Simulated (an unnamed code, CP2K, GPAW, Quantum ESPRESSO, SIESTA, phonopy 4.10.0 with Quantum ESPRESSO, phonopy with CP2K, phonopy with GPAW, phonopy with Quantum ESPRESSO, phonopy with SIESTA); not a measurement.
**ZnGeS3 (Pm-3m): zone-centre modes from displaced atoms**

Is this structure of ZnGeS3 (Pm-3m) stable at the zone centre, and do the programs agree?

Main program and level: Quantum ESPRESSO 7.5; DFT LDA, scalar-relativistic, plane waves, JTH PAW pseudopotentials (first level).

The structure was built from a prototype and need not be the compound's stable phase.

## (1) The starting structure

It takes space group Pm-3m (No. 221, cubic). Conventional cell: a = 4.645 Å, b = 4.645 Å, c = 4.645 Å, α = 90.00°, β = 90.00°, γ = 90.00°. Zn has 12 S at 3.28 Å nearest. Nearest to Ge lie 6 S at 2.32 Å. S has 2 Ge at 2.32 Å nearest. Farther neighbours and most contacts between anions are not listed.

## (2) A probe with smearing

A cheap run with smearing and empty bands tells whether the crystal has a gap, which sets the smearing width and the k meshes later on.

This step: DFT LDA, scalar-relativistic, plane waves, PAW; PAW set soft_1 (unnamed code).

Contents of input.yaml:

```yaml
crystal:
  lattice:
    - [4.6452, 0.0, 0.0]
    - [0.0, 4.6452, 0.0]
    - [0.0, 0.0, 4.6452]
  atoms:
    - { symbol: Zn, position: [0.0, 0.0, 0.0] }
    - { symbol: Ge, position: [0.5, 0.5, 0.5] }
    - { symbol: S, position: [0.5, 0.5, 0.0] }
    - { symbol: S, position: [0.5, 0.0, 0.5] }
    - { symbol: S, position: [0.0, 0.5, 0.5] }
kpoints:
  mp_grid: { grid: [4, 4, 4] }
hamiltonian:
  xc: lda
  pseudopotentials: { kind: paw, paw: { folder: soft_1 }, xc_functional: pbe }
scf:
  occupations: { method: gaussian, width: 0.1 }
output:
  forces: true
  stress: true
  eigenvalues: true
```

Run with:

```console
> dft run input.yaml --threads 4 --pin off --max-ram 9216MiB --backend cpu --events-out ev --progress --plain --runs-dir out
```

Numbers of over 12 decimals in the logs are rounded to 6 here.

The program printed:

```text
Engine: dft, aarch64-unknown-linux-gnu
Pseudopotentials: kind: paw
Pseudopotential: Zn, paw, valence charge 12, recommended cutoff 420 eV (normal), soft_1/Zn.paw
Pseudopotential: Ge, paw, valence charge 14, recommended cutoff 420 eV (normal), soft_1/Ge.paw
Pseudopotential: S, paw, valence charge 6, recommended cutoff 420 eV (normal), soft_1/S.paw
Functional definition: SPW92
  exchange = slater_x
  correlation = pw_c
Crystal: 5 atoms, lattice volume = 100.234 Å³
Basis set: ecut = 420 eV, 1935 PW (Γ)
Bands: 27, of which v1, the nominal top of the filled ones, is band 22 counted from 1 (21 counted from 0)
Symmetry: 48 space group operations
Space group: Pm-3m (ITA 221), of the structure as read, at distance tolerance 4.6e-5 Å
k-points: 10 of 64
Non-local potential: Zn, projectors of the file, l = 0: 2, l = 1: 2, l = 2: 3, l = 3: 1
Non-local potential: Ge, projectors of the file, l = 0: 2, l = 1: 2, l = 2: 3, l = 3: 1
[...]
--- Forces (eV/Å), atoms counted from 1 ---
  atom   1  Zn    -0.00000000    -0.00000000     0.00000000
  atom   2  Ge     0.00000000     0.00000000     0.00000000
  atom   3  S      0.00000000     0.00000000     0.00000000
  atom   4  S      0.00000000    -0.00000000     0.00000000
  atom   5  S      0.00000000    -0.00000000    -0.00000000
  max |Σ_I F_I| component: 2.48e-29 eV/Å
--- Stress (GPa, compression-positive) ---
       -2.043062       0.000000       0.000000
        0.000000      -2.043062       0.000000
        0.000000       0.000000      -2.043062
  P = ⅓ Tr σ = -2.0431 GPa (-20.431 kbar)
--- Band table (eV; the first three rows and the last of 10) ---
  k-point 0: bands = [... 18 lower, 5.3460, 5.3460, 5.3460, 5.3533, 5.3533, 5.3533, 11.8456, 11.8456, ... 1 higher]
  k-point 1: bands = [... 18 lower, 4.7324, 4.7324, 5.0808, 5.4499, 5.4499, 7.4084, 10.9624, 12.0289, ... 1 higher]
  k-point 2: bands = [... 18 lower, 4.1674, 4.8426, 5.5565, 5.5565, 6.7740, 7.3293, 10.2631, 10.8923, ... 1 higher]
  k-point 9: bands = [... 18 lower, 5.1190, 5.1190, 6.8767, 6.8767, 6.8767, 8.8762, 8.8762, 8.8762, ... 1 higher]
[key lines of the parts left out:]
SCF converged after 9 iterations
Free energy (F): -10068.363175 eV
Fermi energy:    6.069633 eV
```

Wall time 0.61 s (4 threads of Arm Neoverse V2, shared host); peak memory 0.35 GiB.

Worked out from the results:

```yaml
pressure: -2.043 GPa
volume_per_atom: 20.05 Å³
gap_on_the_k_mesh: 0 eV
```

No gap opens on this mesh, so smearing is kept; the start stands at -2.0 GPa.

## (3) The level's own cell, Quantum ESPRESSO LDA

A level has its own equilibrium cell, which is sought here; levels that aren't relaxed below take the first one's cell. Plane waves with JTH PAW potentials: the basis doesn't move with the atoms and converges with the cutoff.

This step: DFT LDA, scalar-relativistic, plane waves, JTH PAW pseudopotentials (Quantum ESPRESSO 7.5).

Contents of relax.py:

```python
import os
import numpy as np
from ase.io import read, write
from ase.calculators.espresso import Espresso, EspressoProfile
from ase.constraints import FixSymmetry
from ase.optimize import BFGS
from ase.filters import FrechetCellFilter

def calculator(label):
    return Espresso(profile=EspressoProfile(command='mpirun -n 4 pw.x -nk 4', pseudo_dir=os.path.abspath('pseudo')), directory=label,
                    pseudopotentials={'Zn': 'Zn.upf', 'Ge': 'Ge.upf', 'S': 'S.upf'}, kpts=(8, 8, 8),
                    input_data=dict(ecutwfc=68.0, ecutrho=340.0, occupations='smearing', smearing='fd', degauss=0.00735, conv_thr=1e-10,
                                    mixing_beta=0.7, electron_maxstep=200, tprnfor=True, tstress=True))

atoms = read('POSCAR')
atoms.set_constraint(FixSymmetry(atoms, symprec=1e-3))
atoms.calc = calculator('relax')
opt = BFGS(FrechetCellFilter(atoms), trajectory='relax.traj')
if not opt.run(fmax=0.002, steps=80):
    raise RuntimeError('relaxation not converged')
print('cell', atoms.cell.cellpar().round(4), 'volume per atom', round(atoms.get_volume() / len(atoms), 4))
```

Contents of POSCAR:

```
Zn Ge S 
 1.0000000000000000
     4.6452000000000000    0.0000000000000000    0.0000000000000000
     0.0000000000000000    4.6452000000000000    0.0000000000000000
     0.0000000000000000    0.0000000000000000    4.6452000000000000
 Zn  Ge  S  
   1   1   3
Direct
  0.0000000000000000  0.0000000000000000  0.0000000000000000
  0.5000000000000000  0.5000000000000000  0.5000000000000000
  0.5000000000000000  0.5000000000000000  0.0000000000000000
  0.5000000000000000  0.0000000000000000  0.5000000000000000
  0.0000000000000000  0.5000000000000000  0.5000000000000000
```

Run with:

```console
> python relax.py
```

The program printed:

```text
[clock times left out]
Step          Energy          fmax
BFGS:    0   -10062.274896        0.248629
BFGS:    1   -10062.277403        0.232029
BFGS:    2   -10062.293124        0.014548
BFGS:    3   -10062.293227        0.000661
cell [ 4.5987  4.5987  4.5987 90.     90.     90.    ] volume per atom 19.4511
```

The steps of the relaxation:

| step | energy less that of the first step (eV) | volume (Å³) |
| --- | --- | --- |
| 1 | 0.0000 | 100.23 |
| 2 | -0.0025 | 100.02 |
| 3 | -0.0182 | 97.08 |
| 4 | -0.0183 | 97.26 |

| conventional cell, symmetrised | before | after | change |
| --- | --- | --- | --- |
| a (Å) | 4.645 | 4.599 | -1.0 % |
| b (Å) | 4.645 | 4.599 | -1.0 % |
| c (Å) | 4.645 | 4.599 | -1.0 % |
| volume (Å³/atom) | 20.05 | 19.45 | -3.0 % |

Final coordinates:

```xyz
5
Lattice="4.5987 0.0000 0.0000 0.0000 4.5987 0.0000 0.0000 0.0000 4.5987" Properties=species:S:1:pos:R:3 pbc="T T T"
Zn    0.0000    0.0000    0.0000
Ge    2.2994    2.2994    2.2994
S     2.2994    2.2994    0.0000
S     2.2994    0.0000    2.2994
S     0.0000    2.2994    2.2994
```

Worked out from the results:

| Quantity | Value |
| --- | --- |
| volume per atom | 19.45 Å³ |

The cutoff is raised for this step, since the stress converges more slowly than the forces and a low one would shrink the cell.

## (4) Displaced cells, Quantum ESPRESSO LDA (own cell)

At the zone centre all cells move alike, so single atoms of the unit cell are moved, by 0.02 Å along the few directions that symmetry leaves unlike.

Contents of forces.py:

```python
import os
import numpy as np
from ase.io import read, write
from ase.calculators.espresso import Espresso, EspressoProfile
from glob import glob

def calculator(label):
    return Espresso(profile=EspressoProfile(command='mpirun -n 4 pw.x -nk 4', pseudo_dir=os.path.abspath('pseudo')), directory=label,
                    pseudopotentials={'Zn': 'Zn.upf', 'Ge': 'Ge.upf', 'S': 'S.upf'}, kpts=(8, 8, 8),
                    input_data=dict(ecutwfc=50.0, ecutrho=250.0, occupations='smearing', smearing='fd', degauss=0.00735, conv_thr=1e-10,
                                    mixing_beta=0.7, electron_maxstep=200, tprnfor=True, tstress=False))

forces = []
for name in sorted(glob('POSCAR-*')):
    atoms = read(name, format='vasp')
    atoms.calc = calculator(name.replace('POSCAR', 'disp'))
    forces.append(atoms.get_forces())
    print(name, 'energy', round(atoms.get_potential_energy(), 6), 'eV  largest force', round(float(abs(forces[-1]).max()), 5), 'eV/A', flush=True)
np.save('forces.npy', np.array(forces))
```

Contents of POSCAR:

```
Zn Ge S 
 1.0000000000000000
     4.5987326999999976    0.0000000000000000    0.0000000000000000
     0.0000000000000000    4.5987326999999976    0.0000000000000000
     0.0000000000000000    0.0000000000000000    4.5987326999999976
 Zn  Ge  S  
   1   1   3
Direct
  0.0000000000000000  0.0000000000000000  0.0000000000000000
  0.5000000000000000  0.5000000000000000  0.5000000000000000
  0.5000000000000000  0.5000000000000000  0.0000000000000000
  0.5000000000000000  0.0000000000000000  0.5000000000000000
  0.0000000000000000  0.5000000000000000  0.5000000000000000
```

Contents of displace.py:

```python
import phonopy
from phonopy.interface.calculator import read_crystal_structure, write_supercells_with_displacements

cell, info = read_crystal_structure('POSCAR', interface_mode='vasp')
ph = phonopy.Phonopy(cell, supercell_matrix=[1, 1, 1], primitive_matrix='P')
ph.generate_displacements(distance=0.02)
write_supercells_with_displacements('vasp', ph.supercell, ph.supercells_with_displacements)
ph.save('phonopy_disp.yaml')
print(len(ph.supercells_with_displacements), 'displaced supercells of', len(ph.supercell), 'atoms')
```

Run with:

```console
> python displace.py
> python forces.py
```

The program printed:

```text
POSCAR-001 energy -10062.284232 eV  largest force 0.03877 eV/A
POSCAR-002 energy -10062.28285 eV  largest force 0.17155 eV/A
POSCAR-003 energy -10062.282843 eV  largest force 0.17504 eV/A
```

The largest force components lie between 0.039 and 0.18 eV/Å. The forces are taken at 50 Ry, well under the cutoff of the relaxation, so they carry a larger basis error.

## (5) From forces to phonons, Quantum ESPRESSO LDA (own cell)

Forces over shifts give the constants, symmetry fills in the rest, and the drift of the forces is removed so that the acoustic modes vanish at Γ.

Contents of phonons.py:

```python
import numpy as np
import phonopy

ph = phonopy.load('phonopy_disp.yaml', produce_fc=False, is_nac=False)
f = np.load('forces.npy')
ph.forces = f - f.mean(axis=1, keepdims=True)
ph.produce_force_constants()
ph.symmetrize_force_constants()
ph.run_qpoints([[0, 0, 0]])
print('THz', np.round(ph.qpoints.frequencies[0], 3))
ph.set_irreps([0, 0, 0], degeneracy_tolerance=0.05)
ph.show_irreps()
```

Run with:

```console
> python phonons.py
```

The program printed:

```text
THz [-5.317 -5.317 -5.317 -4.355 -4.355 -4.355 -1.87  -1.87  -1.87  -0.
 -0.    -0.    10.902 10.902 10.902]

-------------------------------
  Irreducible representations
-------------------------------
q-point: [0. 0. 0.]
Point group: m-3m
Point group at q-point: m-3m

Original rotation matrices:

     1         2         3         4         5         6
 --------  --------  --------  --------  --------  --------
  1  0  0  -1  0  0   0 -1  0   0  1  0  -1  0  0   1  0  0
  0  1  0   0 -1  0   1  0  0  -1  0  0   0 -1  0   0  1  0
  0  0  1   0  0 -1   0  0  1   0  0 -1   0  0  1   0  0 -1

     7         8         9        10        11        12
 --------  --------  --------  --------  --------  --------
  0  1  0   0 -1  0   1  0  0  -1  0  0   0 -1  0   0  1  0
 -1  0  0   1  0  0   0 -1  0   0  1  0  -1  0  0   1  0  0
  0  0  1   0  0 -1   0  0 -1   0  0  1   0  0 -1   0  0  1

    13        14        15        16        17        18
 --------  --------  --------  --------  --------  --------
 -1  0  0   1  0  0   0  1  0   0 -1  0   0  0  1   0  0 -1
  0  1  0   0 -1  0   1  0  0  -1  0  0   1  0  0  -1  0  0
  0  0 -1   0  0  1   0  0 -1   0  0  1   0  1  0   0 -1  0

    19        20        21        22        23        24
 --------  --------  --------  --------  --------  --------
  0  0  1   0  0 -1   0  0  1   0  0 -1   0  0  1   0  0 -1
  0 -1  0   0  1  0  -1  0  0   1  0  0   0  1  0   0 -1  0
  1  0  0  -1  0  0   0 -1  0   0  1  0  -1  0  0   1  0  0

    25        26        27        28        29        30
 --------  --------  --------  --------  --------  --------
  0  0 -1   0  0  1   0  0 -1   0  0  1   0  0 -1   0  0  1
  1  0  0  -1  0  0   0 -1  0   0  1  0  -1  0  0   1  0  0
  0 -1  0   0  1  0  -1  0  0   1  0  0   0  1  0   0 -1  0

    31        32        33        34        35        36
 --------  --------  --------  --------  --------  --------
  0  0 -1   0  0  1   0  1  0   0 -1  0   1  0  0  -1  0  0
[...]
37        38        39        40        41        42
 --------  --------  --------  --------  --------  --------
[...]
43        44        45        46        47        48
 --------  --------  --------  --------  --------  --------
[...]
Transformation matrix:

 1.000  0.000  0.000
 0.000  1.000  0.000
 0.000  0.000  1.000

Rotation matrices after transformation matrix:

     E         i        C4        S4       C4^2       sgh
 --------  --------  --------  --------  --------  --------
[...]
C4        S4       C4^2       sgh       C2        sgd
 --------  --------  --------  --------  --------  --------
[...]
C4^2       sgh       C2        sgd       C3        S6
 --------  --------  --------  --------  --------  --------
[...]
C2        sgd       C3        S6        C4        S4
 --------  --------  --------  --------  --------  --------
[...]
C3        S6        C2        sgd       C3        S6
 --------  --------  --------  --------  --------  --------
[...]
C4        S4        C3        S6        C4        S4
 --------  --------  --------  --------  --------  --------
[...]
0  1  0   0 -1  0   0  0  1   0  0 -1   0  0  1   0  0 -1
  1  0  0  -1  0  0   1  0  0  -1  0  0   0 -1  0   0  1  0

    C3        S6        C2        sgd       C3        S6
 --------  --------  --------  --------  --------  --------
  0 -1  0   0  1  0  -1  0  0   1  0  0   0 -1  0   0  1  0
  0  0  1   0  0 -1   0  0  1   0  0 -1   0  0 -1   0  0  1
 -1  0  0   1  0  0   0  1  0   0 -1  0   1  0  0  -1  0  0

    C2        sgd       C3        S6        C4        S4
 --------  --------  --------  --------  --------  --------
 -1  0  0   1  0  0   0  1  0   0 -1  0   1  0  0  -1  0  0
  0  0 -1   0  0  1   0  0 -1   0  0  1   0  0 -1   0  0  1
  0 -1  0   0  1  0  -1  0  0   1  0  0   0  1  0   0 -1  0

Character table:

  1 (  -5.317): T2u
    ( 3,   0.0) ( 3, 180.0) ( 1, 180.0) ( 1,   0.0) ( 1, 180.0) ( 1,   0.0)
    ( 1, 180.0) ( 1,   0.0) ( 1, 180.0) ( 1,   0.0) ( 1,   0.0) ( 1, 180.0)
    ( 1, 180.0) ( 1,   0.0) ( 1,   0.0) ( 1, 180.0) ( 0,   0.0) ( 0,   0.0)
    ( 1,   0.0) ( 1, 180.0) ( 0,   0.0) ( 0,   0.0) ( 1, 180.0) ( 1,   0.0)
    ( 0,   0.0) ( 0,   0.0) ( 1,   0.0) ( 1, 180.0) ( 0,   0.0) ( 0,   0.0)
    ( 1, 180.0) ( 1,   0.0) ( 0,   0.0) ( 0,   0.0) ( 1, 180.0) ( 1,   0.0)
    ( 0,   0.0) ( 0,   0.0) ( 1,   0.0) ( 1, 180.0) ( 0,   0.0) ( 0,   0.0)
    ( 1,   0.0) ( 1, 180.0) ( 0,   0.0) ( 0,   0.0) ( 1, 180.0) ( 1,   0.0)

  4 (  -4.355): T1u
    ( 3,   0.0) ( 3, 180.0) ( 1,   0.0) ( 1, 180.0) ( 1, 180.0) ( 1,   0.0)
    ( 1,   0.0) ( 1, 180.0) ( 1, 180.0) ( 1,   0.0) ( 1, 180.0) ( 1,   0.0)
    ( 1, 180.0) ( 1,   0.0) ( 1, 180.0) ( 1,   0.0) ( 0,   0.0) ( 0,   0.0)
    ( 1, 180.0) ( 1,   0.0) ( 0,   0.0) ( 0,   0.0) ( 1,   0.0) ( 1, 180.0)
    ( 0,   0.0) ( 0,   0.0) ( 1, 180.0) ( 1,   0.0) ( 0,   0.0) ( 0,   0.0)
    ( 1,   0.0) ( 1, 180.0) ( 0,   0.0) ( 0,   0.0) ( 1,   0.0) ( 1, 180.0)
    ( 0,   0.0) ( 0,   0.0) ( 1, 180.0) ( 1,   0.0) ( 0,   0.0) ( 0,   0.0)
    ( 1, 180.0) ( 1,   0.0) ( 0,   0.0) ( 0,   0.0) ( 1,   0.0) ( 1, 180.0)

  7 (  -1.870): T1u
[...]
10 (  -0.000): T1u
[...]
13 (  10.902): T1u
    ( 3,   0.0) ( 3, 180.0) ( 1,   0.0) ( 1, 180.0) ( 1, 180.0) ( 1,   0.0)
    ( 1,   0.0) ( 1, 180.0) ( 1, 180.0) ( 1,   0.0) ( 1, 180.0) ( 1,   0.0)
    ( 1, 180.0) ( 1,   0.0) ( 1, 180.0) ( 1,   0.0) ( 0,   0.0) ( 0,   0.0)
    ( 1, 180.0) ( 1,   0.0) ( 0,   0.0) ( 0,   0.0) ( 1,   0.0) ( 1, 180.0)
    ( 0,   0.0) ( 0,   0.0) ( 1, 180.0) ( 1,   0.0) ( 0,   0.0) ( 0,   0.0)
    ( 1,   0.0) ( 1, 180.0) ( 0,   0.0) ( 0,   0.0) ( 1,   0.0) ( 1, 180.0)
    ( 0,   0.0) ( 0,   0.0) ( 1, 180.0) ( 1,   0.0) ( 0,   0.0) ( 0,   0.0)
    ( 1, 180.0) ( 1,   0.0) ( 0,   0.0) ( 0,   0.0) ( 1,   0.0) ( 1, 180.0)
```

Numbers from this step:

- highest optical zone-centre mode (no LO-TO term): 363.7 cm⁻¹
- lowest optical zone-centre mode: -177.4 cm⁻¹

No LO-TO term; unit eigenvectors of the mass-weighted matrix. Modes at Γ, with each element's share of the kinetic energy (negative means imaginary):

| mode | frequency (cm⁻¹) | symmetry | Zn % | Ge % | S % |
| --- | --- | --- | --- | --- | --- |
| 1 | -177.4 | T2u | 0 | 0 | 100 |
| 2 | -177.4 | T2u | 0 | 0 | 100 |
| 3 | -177.4 | T2u | 0 | 0 | 100 |
| 4 | -145.2 | T1u | 31 | 7 | 63 |
| 5 | -145.2 | T1u | 31 | 7 | 63 |
| 6 | -145.2 | T1u | 31 | 7 | 63 |
| 7 | -62.4 | T1u | 42 | 46 | 13 |
| 8 | -62.4 | T1u | 42 | 46 | 13 |
| 9 | -62.4 | T1u | 42 | 46 | 13 |
| 10 | 0.0 | T1u | 28 | 31 | 41 |
| 11 | 0.0 | T1u | 28 | 31 | 41 |
| 12 | 0.0 | T1u | 28 | 31 | 41 |
| 13 | 363.7 | T1u | 0 | 17 | 83 |
| 14 | 363.7 | T1u | 0 | 17 | 83 |
| 15 | 363.7 | T1u | 0 | 17 | 83 |

Displacements in mode 2 (-177.4 cm⁻¹), the largest set to 1:
```
Zn1  0.00  0.00  0.00
Ge2  0.00  0.00  0.00
S3   0.00  0.22  0.00
S4   0.00  0.00  1.00
S5   0.00 -0.22 -1.00
```

Displacements in mode 13 (363.7 cm⁻¹), the largest set to 1:
```
Zn1  0.00  0.00  0.00
Ge2  0.00 -0.03 -0.30
S3   0.00 -0.01  1.00
S4   0.00  0.09 -0.16
S5   0.00 -0.01 -0.16
```

The lowest optical mode at Γ is imaginary, 177i cm⁻¹.

## (6) Relaxing the cell, GPAW LDA

A level has its own equilibrium cell, which is sought here; levels that aren't relaxed below take the first one's cell. Plane waves don't move with the atoms and converge with the cutoff; the PAW setups add fixed atomic parts.

This step: DFT LDA, scalar-relativistic, plane waves, GPAW PAW setups (GPAW 26.7.0).

Contents of relax.py:

```python
import os
import numpy as np
from ase.io import read, write
from gpaw import GPAW, PW, FermiDirac
from ase.constraints import FixSymmetry
from ase.optimize import BFGS
from ase.filters import FrechetCellFilter

def calculator(label):
    return GPAW(mode=PW(650), xc='LDA', kpts={'size': (8, 8, 8), 'gamma': True}, occupations=FermiDirac(0.1),
                convergence={'forces': 1e-4, 'density': 1e-7}, maxiter=200, txt=label + '.txt')

atoms = read('POSCAR')
atoms.set_constraint(FixSymmetry(atoms, symprec=1e-3))
atoms.calc = calculator('relax')
opt = BFGS(FrechetCellFilter(atoms), trajectory='relax.traj')
if not opt.run(fmax=0.002, steps=80):
    raise RuntimeError('relaxation not converged')
print('cell', atoms.cell.cellpar().round(4), 'volume per atom', round(atoms.get_volume() / len(atoms), 4))
```

POSCAR is that of step 4.

Run with:

```console
> mpirun -n 4 gpaw python relax.py
```

The program printed:

```text
[clock times left out]
Step          Energy          fmax
BFGS:    0      -19.057149        0.007189
BFGS:    1      -19.057151        0.006636
BFGS:    2      -19.057197        0.000145
cell [ 4.6  4.6  4.6 90.  90.  90. ] volume per atom 19.4667
cell [ 4.6  4.6  4.6 90.  90.  90. ] volume per atom 19.4667
cell [ 4.6  4.6  4.6 90.  90.  90. ] volume per atom 19.4667
cell [ 4.6  4.6  4.6 90.  90.  90. ] volume per atom 19.4667
```

Little changed from the start: no atom moved by 0.005 Å and no cell edge by 0.1 %.

Worked out from the results:

- volume per atom: 19.47 Å³

Its volume is 0.1 % above that of the first level. The cutoff is raised for this step, since the stress converges more slowly than the forces and a low one would shrink the cell.

[end of part 1 of 3]

[Host names and launcher messages were left out of these logs when they were recorded.]

[Logs are printed without paths, hosts, clocks, repeated set-up lines and the standing remarks that a program may print on its own settings, such as how far it seeks lower states.]

[Hosts, paths, dates, database ids (printed as entryN), source tags and the programs' standing remarks are cut or masked in the printed files.]
